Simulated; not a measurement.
# Simulated STM of W(110)-(2x1)-Mn, hollow site, part 2 of 4

Aim: Tersoff-Hamann images and vacuum spectra of W(110)-(2x1)-Mn, hollow site.

Plane-wave DFT, PBE, built-in PAW (the session's first sound run).

So far, work function, upper face (eV): step 2 (relaxation) 3.52.

### Step 3. Images and spectra

This step: plane-wave DFT, PBE, built-in PAW; Tersoff-Hamann images.

In the Tersoff-Hamann model the current follows the density of the states between the Fermi level and the bias, at the tip's place. That density is a faint tail, so the mesh is dense, empty bands are added and converged tightly, and narrow windows give the spectrum.

The input, input.yaml:

```yaml
crystal:
  lattice:
    - [5.4732805519, 0.0, 0.0]
    - [0.9122134253, 2.5801291957, 0.0]
    - [0.0, 0.0, 26.3705493101]
  atoms:
    - { symbol: W, position: [0.0, 0.0, 0.3223292735] }
    - { symbol: W, position: [0.5, 0.0, 0.3223292735] }
    - { symbol: W, position: [0.25, 0.5, 0.4070623369] }
    - { symbol: W, position: [0.75, 0.5, 0.4070623369] }
    - { symbol: W, position: [-3.0431e-06, 1.4032e-06, 0.4924221631] }
    - { symbol: W, position: [0.5000016027, -1.4041e-05, 0.4934116077] }
    - { symbol: W, position: [0.2454328571, 0.5183247922, 0.5781887524] }
    - { symbol: W, position: [0.7545489811, 0.4816566704, 0.5781897049] }
    - { symbol: Mn, position: [0.4999775853, 0.9999278241, 0.650710575], spin: 3.5 }
magnetization:
  spin_polarized: true
kpoints:
  mp_grid: { grid: [12, 24, 1] }
hamiltonian:
  xc: pbe
scf:
  occupations: { method: fermi_dirac, width: 0.05 }
  convergence: { dr2_threshold: 1.0e-09 }
  n_extra_bands: 20
efield:
  axis: 3
  dipole_correction: true
  ramp_position: 0.97
  ramp_width: 0.06
output:
  band_densities:
    - { e_range: [-0.05, 0] }
    - { e_range: [-0.4, 0] }
    - { e_range: [-1.2, 0] }
    - { e_range: [0, 0.05] }
    - { e_range: [0, 0.4] }
    - { e_range: [0, 1.2] }
    - { e_range: [-2.0, -1.8] }
    - { e_range: [-1.8, -1.6] }
    - { e_range: [-1.6, -1.4] }
    - { e_range: [-1.4, -1.2] }
    - { e_range: [-1.2, -1.0] }
    - { e_range: [-1.0, -0.8] }
    - { e_range: [-0.8, -0.6] }
    - { e_range: [-0.6, -0.4] }
    - { e_range: [-0.4, -0.2] }
    - { e_range: [-0.2, 0.0] }
    - { e_range: [0.0, 0.2] }
    - { e_range: [0.2, 0.4] }
    - { e_range: [0.4, 0.6] }
    - { e_range: [0.6, 0.8] }
    - { e_range: [0.8, 1.0] }
    - { e_range: [1.0, 1.2] }
    - { e_range: [1.2, 1.4] }
    - { e_range: [1.4, 1.6] }
    - { e_range: [1.6, 1.8] }
    - { e_range: [1.8, 2.0] }
  band_residual_tolerance: 0.0001
  dos: { projected: true, e_range: [-5, 4] }
  write_potential: true
  write_density: true
  volumetric_format: npy
```

On the command line:

```
$ dft run input.yaml --threads 4 --pin off --max-ram 12288MiB --backend cpu --events-out ev --progress --plain --runs-dir out
```

Numbers of over 12 decimals in the logs are rounded to 6 here.

Log:

```text
[...]
Crystal: 9 atoms, lattice volume = 372.399 Å³
Basis set: ecut = 420 eV, 7317 PW (Γ)
Bands: 84, of which v1, the nominal top of the filled ones, is band 64 counted from 1 (63 counted from 0)
Symmetry: 1 space group operations
k-points: 146 of 288 (time reversal used)
[...]
Starting moments: Σ|m| = 3.5 μB on 1 of 9 sites
[...]
SCF iter   1: F=—  HF=-86974.829638 eV  |F-HF|=—  |Δ(HF+E_count)|=         —  Δρ=2.26e-2 (↑2.26e-2 ↓2.08e-2)  dr2=3.19e1  dr2_m=1.41e-1  M=2.710 μB ∫|m|=3.600 μB  β_m=1.00  ethr=3.10e-3  p=-0.000 e·Å  D=-3.11e-8 V/Å  ΔV_dip=0.00 eV  dr2_dipole=2.61e-1  V_vac-E_F(+/−)=7.07/7.07 eV  ⟨swp⟩=9.3  Hψ=117863  notcnv=0  defer=283
[...]
SCF iter  15: F=-86971.451206 eV  HF=-86971.451206 eV  |F-HF|=2.33e-10  |Δ(HF+E_count)|=   1.31e-9  Δρ=7.26e-8 (↑6.42e-8 ↓7.26e-8)  dr2=6.05e-11  dr2_m=7.44e-12  M=2.840 μB ∫|m|=4.063 μB  ethr=1.00e-12  p=0.106 e·Å  D=5.14e-2 V/Å  ΔV_dip=-1.36 eV  dr2_dipole=7.52e-15  V_vac-E_F(+/−)=3.51/4.87 eV  ⟨swp⟩=15.9  Hψ=129061  notcnv=0
SCF 1 converged in 15 iterations: F = -86971.451206 eV  dr2 = 6.05e-11
[...]
NSCF: frozen V_eff on 30 k-points
efield: sawtooth ramp at fractional position 0.9700 (kept from the solve that this one continues, or follows in the run), width 0.0600; the density the first Hamiltonian is built on has a dipole p = 0.106 e·Å; the dipole correction subtracts the counter field D = 5.14e-2 V/Å, which shifts the + side's vacuum level by -1.36 eV against the − side's; the planar-averaged density in the ramp window peaks in size at 6.7e-7 e/Å³
SCF converged after 15 iterations
Magnetization: 2.8396 μB (64.9198 up, 62.0802 down)
Absolute magnetization: 4.0658 μB (∫|ρ↑−ρ↓|, with the PAW one-centre terms)
[...]
Per-site moments (μB) at R_I (Å): [(-0.00504396, 1.128864), (0.014581, 1.128864), (-0.00160615, 1.128864), (-0.00160793, 1.128864), (0.039961, 1.127943), (-0.010025, 1.128864), (-0.155684, 1.034823), (-0.155689, 1.034783), (2.954664, 1.034783)]
Free energy (F): -86971.451206 eV
[...]
Internal energy: -86971.397870 eV  (E = F + TS)
E sigma→0 (E₀):  -86971.424538 eV
Entropy (-TS):   -0.053336 eV (-5.926 meV/atom)
Fermi energy:    5.752076 eV
Dipole field:    D = 0.051437 V/Å  (p = 0.105858 e·Å, saw-weighted, corrected)
Work function:   Φ+ = 3.5088 eV   Φ− = 4.8652 eV
[...]
--- Band table (eV; the first three rows and the last of 292) ---
  k-point 0 ↑: bands = [... 60 lower, 4.6196, 4.6452, 4.9908, 5.2354, 5.9124, 6.3869, 6.3956, 6.7842, ... 16 higher]
  k-point 1 ↑: bands = [... 60 lower, 4.5808, 4.6762, 4.9471, 5.2660, 5.8442, 6.2120, 6.3192, 6.7747, ... 16 higher]
  k-point 2 ↑: bands = [... 60 lower, 4.5095, 4.6374, 4.8962, 5.2733, 5.7042, 5.8482, 6.0183, 6.6432, ... 16 higher]
  k-point 145 ↓: bands = [... 60 lower, 5.1955, 5.3092, 5.7432, 5.9682, 6.3484, 6.6798, 6.7378, 6.8984, ... 16 higher]
--- Band densities, each state counted as filled ---
  window                                       electrons  max residual (eV)  cut levels
  e_range: [-0.05, 0]                0.159722 + 0.135417             4.4e-6           0
  e_range: [-0.4, 0]                 1.194444 + 1.322917             4.4e-6           0
  e_range: [-1.2, 0]                 4.003472 + 4.361111             4.4e-6           0
  e_range: [0, 0.05]                 0.145833 + 0.152778             6.9e-6           0
  e_range: [0, 0.4]                  1.475694 + 1.423611             2.0e-5           0
  e_range: [0, 1.2]                  4.635417 + 5.232639             4.7e-5           0
  e_range: [-2, -1.8]                1.600694 + 1.166667             3.1e-6           0
  e_range: [-1.8, -1.6]              1.496528 + 1.104167             3.2e-6           0
  e_range: [-1.6, -1.4]              1.267361 + 1.201389             3.1e-6           0
  e_range: [-1.4, -1.2]              1.114583 + 0.881944             3.2e-6           0
  e_range: [-1.2, -1]                0.923611 + 0.760417             2.8e-6           0
  e_range: [-1, -0.8]                0.670139 + 0.670139             3.3e-6           0
  e_range: [-0.8, -0.6]              0.593750 + 0.868056             3.0e-6           0
  e_range: [-0.6, -0.4]              0.621528 + 0.739583             3.2e-6           0
  e_range: [-0.4, -0.2]              0.607639 + 0.732639             3.3e-6           0
  e_range: [-0.2, 0]                 0.586806 + 0.590278             4.4e-6           0
  e_range: [0, 0.2]                  0.781250 + 0.673611             2.0e-5           0
  e_range: [0.2, 0.4]                0.694444 + 0.750000             1.9e-5           0
  e_range: [0.4, 0.6]                0.795139 + 0.833333             4.3e-5           0
  e_range: [0.6, 0.8]                0.805556 + 0.881944             4.6e-5           0
  e_range: [0.8, 1]                  0.736111 + 0.975694             4.7e-5           0
  e_range: [1, 1.2]                  0.822917 + 1.118056             4.7e-5           0
  e_range: [1.2, 1.4]                0.975694 + 1.121528             4.0e-5           0
  e_range: [1.4, 1.6]                0.951389 + 1.281250             4.8e-5           0
  e_range: [1.6, 1.8]                0.954861 + 1.197917             3.5e-5           0
  e_range: [1.8, 2]                  1.010417 + 1.208333             4.9e-5           0
```

Run time: 12 min. Hardware: 4 threads of Arm Neoverse V1, shared host; peak memory 7.8 GiB.

Numbers from this step:

| Property | Result |
| --- | --- |
| energy at zero smearing | -86971.4245 eV |
| total moment | 2.840 μB |
| work function, upper face | 3.509 eV |
| work function, lower face | 4.865 eV |
| dipole along the normal | 0.1059 e·Å |
| decay constant at -0.05 V | 0.9737 Å⁻¹ |
| decay constant at -0.4 V | 1.024 Å⁻¹ |
| decay constant at -1.2 V | 1.046 Å⁻¹ |
| decay constant at +0.05 V | 0.9758 Å⁻¹ |
| decay constant at +0.4 V | 0.9826 Å⁻¹ |
| decay constant at +1.2 V | 0.8822 Å⁻¹ |
| step between the vacuum levels | -1.356 eV |

Tip height over the top atom over a1 and a2. Constant current at the density 8.383e-06 e/Å^3, sample bias +0.05 V.

Ten even steps from '0' (3.22 Å) to '9' (3.67 Å):
```
00124678999998764310
00124678999998764310
00124578999998764310
00124578999998764310
00124578999998764310
00124578999998764310
00124578999998764310
00124578999998764310
00124578999998764310
00134578999998754310
00134678999998754210
00134678999998754210
00134678999998754210
00134678999998754210
00134678999998754210
00134678999998754210
00134678999998754210
00134678999998764210
00134678999998764210
00124678999998764210
```
Columns: a1 from 0 to 0.95; rows upwards: a2 from 0 to 0.95.

Tip height over the top atom over a1 and a2. Constant current at the density 1.006e-04 e/Å^3, sample bias +0.4 V.

Values in Å, 12 rows by 16 columns, each cell a mean:
```
3.03 3.09 3.22 3.36 3.50 3.60 3.67 3.71 3.73 3.71 3.67 3.59 3.47 3.34 3.20 3.08
3.03 3.09 3.22 3.35 3.50 3.60 3.67 3.71 3.73 3.71 3.67 3.59 3.47 3.34 3.21 3.08
3.04 3.10 3.22 3.35 3.50 3.59 3.66 3.71 3.72 3.71 3.66 3.59 3.47 3.35 3.21 3.09
3.04 3.10 3.22 3.35 3.49 3.59 3.66 3.70 3.72 3.70 3.66 3.59 3.47 3.35 3.21 3.09
3.04 3.10 3.22 3.35 3.50 3.59 3.66 3.70 3.72 3.70 3.65 3.58 3.47 3.34 3.21 3.09
3.04 3.11 3.23 3.36 3.50 3.59 3.66 3.70 3.71 3.70 3.65 3.58 3.46 3.34 3.21 3.09
3.04 3.11 3.23 3.36 3.50 3.60 3.66 3.70 3.71 3.69 3.65 3.58 3.46 3.33 3.20 3.09
3.04 3.11 3.23 3.37 3.51 3.60 3.67 3.71 3.72 3.70 3.65 3.58 3.46 3.33 3.20 3.08
3.04 3.11 3.23 3.37 3.51 3.60 3.67 3.71 3.72 3.70 3.65 3.58 3.46 3.33 3.19 3.08
3.04 3.10 3.23 3.37 3.51 3.61 3.67 3.71 3.72 3.70 3.66 3.58 3.46 3.33 3.19 3.08
3.03 3.10 3.23 3.37 3.51 3.61 3.67 3.72 3.73 3.71 3.66 3.58 3.46 3.33 3.19 3.08
3.03 3.10 3.22 3.36 3.51 3.60 3.67 3.72 3.73 3.71 3.66 3.59 3.47 3.34 3.20 3.08
```
Columns: a1 from 0 to 0.95; rows upwards: a2 from 0 to 0.95.

Tip height over the top atom over a1 and a2. Constant current at the density 1.301e-04 e/Å^3, sample bias +0.4 V, tip polarisation 0.4 along the up spin.

Ten even steps from '_' (2.99 Å) to '@' (3.74 Å):
```
____..--++**##%%@@@@@@@@@@%%##**++--..__
____..--++**##%%@@@@@@@@@@%%##**++--..__
____..--++**##%%@@@@@@@@@@%%##**++--::__
____..--++**##%%@@@@@@@@@@%%##**++--::__
____..--==**##%%@@@@@@@@@@%%##**++--::__
____..--==**##%%@@@@@@@@@@%%##**++--::__
____..--++**##%%@@@@@@@@@@%%##**++--::__
____..--++**##%%@@@@@@@@@@%%##**++--::__
____..--++**##%%@@@@@@@@@@%%##**++--::__
____..--++**##%%@@@@@@@@@@%%##**++--..__
____::--++**##%%@@@@@@@@@@%%##**++--..__
____::--++**##%%@@@@@@@@@@%%##**++--..__
____::--++**##%%@@@@@@@@@@%%##**++--..__
____::--++**##%%@@@@@@@@@@%%##**==--..__
____::--++**##%%@@@@@@@@@@%%##**==--..__
____::--++**##%%@@@@@@@@@@%%##**++--..__
____::--++**##%%@@@@@@@@@@%%##**++--..__
____..--++**##%%@@@@@@@@@@%%##**++--..__
____..--++**##%%@@@@@@@@@@%%##**++--..__
____..--++**##%%@@@@@@@@@@%%##**++--..__
```
Columns: a1 from 0 to 0.95; rows upwards: a2 from 0 to 0.95.

Tip height over the top atom over a1 and a2. Constant current at the density 6.982e-06 e/Å^3, sample bias -0.05 V.

Ten even steps from '_' (3.05 Å) to '@' (3.72 Å):
```
____..--==**##%%@@@@@@@@@@%%##**++--..__
____..--==**##%%@@@@@@@@@@%%##**++--..__
____..--==**##%%@@@@@@@@@@%%##**++--..__
____..--==**##%%@@@@@@@@@@%%##**++--::__
____..--==**##%%@@@@@@@@@@%%##**++--::__
____..--==**##%%@@@@@@@@@@%%##**++--::__
____..--==**##%%@@@@@@@@@@%%##**++--::__
____..--==**##%%@@@@@@@@@@%%##**++--::__
____..--==**##%%@@@@@@@@@@%%##**++--::__
____::--==**##%%@@@@@@@@@@%%##**==--::__
____::--++**##%%@@@@@@@@@@%%##**==--..__
____::--++**##%%@@@@@@@@@@%%##**==--..__
____::--++**##%%@@@@@@@@@@%%##**==--..__
____::--++**##%%@@@@@@@@@@%%##**==--..__
____::--++**##%%@@@@@@@@@@%%##**==--..__
____::--++**##%%@@@@@@@@@@%%##**==--..__
____..--++**##%%@@@@@@@@@@%%##**==--..__
____..--++**##%%@@@@@@@@@@%%##**==--..__
____..--++**##%%@@@@@@@@@@%%##**==--..__
____..--++**##%%@@@@@@@@@@%%##**++--..__
```
Columns: a1 from 0 to 0.95; rows upwards: a2 from 0 to 0.95.

Density over a1 and a2. Constant height 3.5 Å over the top atom, sample bias -1.2 V, tip polarisation 0.4 along the up spin.

Ten even steps from '_' (0.58 × 1e-4 e/Å³) to '@' (2.46 × 1e-4 e/Å³):
```
______..::==++##%%@@@@@@%%##++==::..____
______..::==++##%%@@@@@@%%##++==::..____
______..::==++##%%@@@@@@%%##++==::..____
______..::==++##%%@@@@@@%%##++==::..____
______..::==++##%%@@@@@@%%##++==::..____
______..::==++##%%@@@@@@%%##++==::..____
______..::==++##%%@@@@@@%%##++==::..____
______..::==++##%%@@@@@@%%##++==::..____
______..::==++##%%@@@@@@%%##++==::..____
______..::==++##%%@@@@@@%%##++==::..____
______..::==++##%%@@@@@@%%##++==::..____
______..::==++##%%@@@@@@%%##++==::..____
______..::==++##%%@@@@@@%%##++==::..____
______..::==++##%%@@@@@@%%##++==::..____
______..::==++##%%@@@@@@%%##++==::..____
______..::==++##%%@@@@@@%%##++==::..____
______..::==++##%%@@@@@@%%##++==::..____
______..::==++##%%@@@@@@%%##++==::..____
______..::==++##%%@@@@@@%%##++==::..____
______..::==++##%%@@@@@@%%##++==::..____
```
Columns: a1 from 0 to 0.95; rows upwards: a2 from 0 to 0.95.

Table of local density of states 4 A over the top atom by energy, zero at the Fermi level; values in e/(Å³ eV):

| energy (eV) | mean over the cell | over Mn (atom 9) |
| --- | --- | --- |
| -1.90 | 1.3e-5 | 1.9e-5 |
| -1.70 | 1.1e-5 | 1.7e-5 |
| -1.50 | 9.6e-6 | 1.4e-5 |
| -1.30 | 1.4e-5 | 2.1e-5 |
| -1.10 | 1.2e-5 | 1.9e-5 |
| -0.90 | 5.7e-6 | 8.3e-6 |
| -0.70 | 1.2e-5 | 1.7e-5 |
| -0.50 | 3.2e-5 | 4.5e-5 |
| -0.30 | 6.9e-5 | 1.1e-4 |
| -0.10 | 7.0e-5 | 1.0e-4 |
| -0.03 | 5.3e-5 | 7.5e-5 |
| 0.03 | 6.4e-5 | 8.2e-5 |
| 0.10 | 1.0e-4 | 1.4e-4 |
| 0.30 | 8.9e-5 | 1.3e-4 |
| 0.50 | 1.5e-4 | 2.1e-4 |
| 0.70 | 1.9e-4 | 2.6e-4 |
| 0.90 | 2.6e-4 | 3.5e-4 |
| 1.10 | 3.9e-4 | 5.3e-4 |
| 1.30 | 6.8e-4 | 9.3e-4 |
| 1.50 | 4.8e-4 | 6.8e-4 |
| 1.70 | 4.8e-4 | 6.5e-4 |
| 1.90 | 6.0e-4 | 7.9e-4 |

Table of spin polarisation of the vacuum states at 4 A by energy, zero at the Fermi level:

| energy (eV) | mean over the cell | over Mn (atom 9) |
| --- | --- | --- |
| -1.90 | 0.791 | 0.827 |
| -1.70 | 0.714 | 0.789 |
| -1.50 | 0.614 | 0.684 |
| -1.30 | 0.756 | 0.804 |
| -1.10 | 0.423 | 0.493 |
| -0.90 | 0.388 | 0.441 |
| -0.70 | 0.598 | 0.641 |
| -0.50 | 0.874 | 0.890 |
| -0.30 | 0.799 | 0.842 |
| -0.10 | 0.596 | 0.630 |
| -0.03 | 0.764 | 0.748 |
| 0.03 | 0.812 | 0.825 |
| 0.10 | 0.783 | 0.814 |
| 0.30 | 0.704 | 0.759 |
| 0.50 | 0.613 | 0.665 |
| 0.70 | 0.418 | 0.477 |
| 0.90 | 0.0274 | 0.0506 |
| 1.10 | -0.452 | -0.481 |
| 1.30 | -0.564 | -0.565 |
| 1.50 | -0.185 | -0.192 |
| 1.70 | 0.0854 | 0.0784 |
| 1.90 | 0.364 | 0.349 |

States from -1.2 to 0 eV. The planar mean of the window's density by height over the top atom:

| height over the top atom (Å) | planar mean of the window's density (e/Å³) |
| --- | --- |
| 1.50 | 0.00575 |
| 1.75 | 0.00364 |
| 2.00 | 0.00227 |
| 2.25 | 0.00140 |
| 2.50 | 8.5e-4 |
| 2.75 | 5.2e-4 |
| 3.00 | 3.1e-4 |
| 3.25 | 1.9e-4 |
| 3.50 | 1.1e-4 |
| 3.75 | 6.7e-5 |
| 4.00 | 4.0e-5 |
| 4.25 | 2.4e-5 |
| 4.50 | 1.4e-5 |
| 4.75 | 8.2e-6 |
| 5.00 | 4.8e-6 |
| 5.25 | 2.8e-6 |
| 5.50 | 1.6e-6 |
| 5.75 | 9.5e-7 |
| 6.00 | 5.5e-7 |
| 6.25 | 3.2e-7 |
| 6.50 | 1.9e-7 |
| 6.75 | 1.1e-7 |
| 7.00 | 6.3e-8 |
| 7.25 | 3.7e-8 |

Projected DOS per atom over height of the atomic layer and energy from the Fermi level. Layers: W2 W2 W2 W2 Mn from below.

Values in states/eV, 22 rows by 5 columns, each cell a mean:
```
1.40 1.39 1.36 1.41 0.80
1.40 1.16 1.16 1.25 1.20
1.16 1.16 1.11 1.12 1.60
1.12 1.23 1.00 1.04 1.73
1.05 1.09 0.99 0.97 1.71
0.98 0.74 0.72 0.84 1.65
1.01 0.63 0.64 0.78 1.36
0.99 0.50 0.53 0.75 1.27
0.87 0.38 0.40 0.62 1.25
1.00 0.40 0.49 0.67 1.27
1.06 0.39 0.53 0.80 1.34
1.37 0.65 0.67 1.01 1.76
1.78 0.90 1.01 1.24 2.05
1.40 1.06 1.26 1.29 2.67
1.17 1.12 1.16 1.39 2.66
1.45 1.29 1.19 1.52 1.87
1.33 1.74 1.63 1.58 1.42
0.54 1.23 1.31 1.06 0.76
0.45 0.50 0.52 0.70 0.45
0.72 0.79 0.67 0.75 0.43
1.03 1.25 1.07 0.80 0.20
0.63 1.12 1.01 1.01 0.22
```
Columns: height of the atomic layer (Å) from 8.5 to 17.2 (not evenly spaced); rows upwards: energy from the Fermi level (eV) from -4.97 to 2.87.

Site moment by atom:

| atom | site moment (μB) |
| --- | --- |
| W1 | -0.01 |
| W2 | 0.01 |
| W3 | 0.00 |
| W4 | 0.00 |
| W5 | 0.04 |
| W6 | -0.01 |
| W7 | -0.16 |
| W8 | -0.16 |
| Mn9 | 2.95 |

Spin density in the ca plane at fractional y = 0.000, with atoms of W and Mn within 0.2 Å of it.

Ten even steps from '0' (0.0 e/Å³) to '9' (4.5 e/Å³), each cell a mean:
```
00000000000000000000000000000000000000000000
00000000000000000000000000000000000000000000
00000000000000000000000000000000000000000000
00000000000000000000000000000000000000000000
00000000000000000000000000000000000000000000
00000000000000000000000011000000000000000000
00000000000000000000000276100000000000000000
00000000000000000000000399200000000000000000
00000000000000000000000133100000000000000000
00000000000000000000000000000000000000000000
00000000000000000000000000000000000000000000
00000000000000000000000000000000000000000000
00000000000000000000000000000000000000000000
00000000000000000000000000000000000000000000
00000000000000000000000000000000000000000000
```
Columns run along c (16.0 Å, from fractional 0.31 to 0.92 of the cell), rows up along a (5.5 Å). Atoms in or near the plane, at fractional coordinates: W at (0.32, 0.00), W at (0.32, 0.50), W at (0.49, 0.00), W at (0.49, 0.50), Mn at (0.65, 0.50).

Band density in the ca plane at fractional y = 0.000, with atoms of W and Mn within 0.2 Å of it.

Values in units of 1e-2 Å⁻³, 8 rows by 16 columns, each cell a mean:
```
0.8 0.3 0.0 0.1 0.2 0.2 0.1 0.1 0.1 0.0 0.0 0.0 0.0 0.0 0.0 0.0
0.4 0.1 0.1 0.1 0.1 0.1 0.1 0.1 0.1 0.0 0.0 0.0 0.0 0.0 0.0 0.0
0.5 0.1 0.1 0.1 0.1 0.2 0.1 0.1 0.2 0.2 0.0 0.0 0.0 0.0 0.0 0.0
0.8 0.3 0.0 0.1 0.3 0.3 0.1 0.1 1.4 2.1 0.1 0.0 0.0 0.0 0.0 0.0
0.8 0.3 0.0 0.1 0.3 0.2 0.1 0.1 0.9 1.3 0.1 0.0 0.0 0.0 0.0 0.0
0.4 0.1 0.1 0.1 0.1 0.1 0.1 0.1 0.1 0.1 0.0 0.0 0.0 0.0 0.0 0.0
0.5 0.1 0.1 0.1 0.1 0.1 0.1 0.1 0.1 0.0 0.0 0.0 0.0 0.0 0.0 0.0
0.7 0.3 0.0 0.1 0.3 0.2 0.1 0.1 0.1 0.0 0.0 0.0 0.0 0.0 0.0 0.0
```
Columns run along c (16.0 Å, from fractional 0.31 to 0.92 of the cell), rows up along a (5.5 Å). Atoms in or near the plane, at fractional coordinates: W at (0.32, 0.00), W at (0.32, 0.50), W at (0.49, 0.00), W at (0.49, 0.50), Mn at (0.65, 0.50).

(Part 2 of 4 ends here.)

[Logs are printed without paths, hosts, clocks, repeated set-up lines and the standing remarks that a program may print on its own settings, such as how far it seeks lower states.]

[Hosts, paths, dates, database ids (printed as entryN), source tags and the programs' standing remarks are cut or masked in the printed files.]
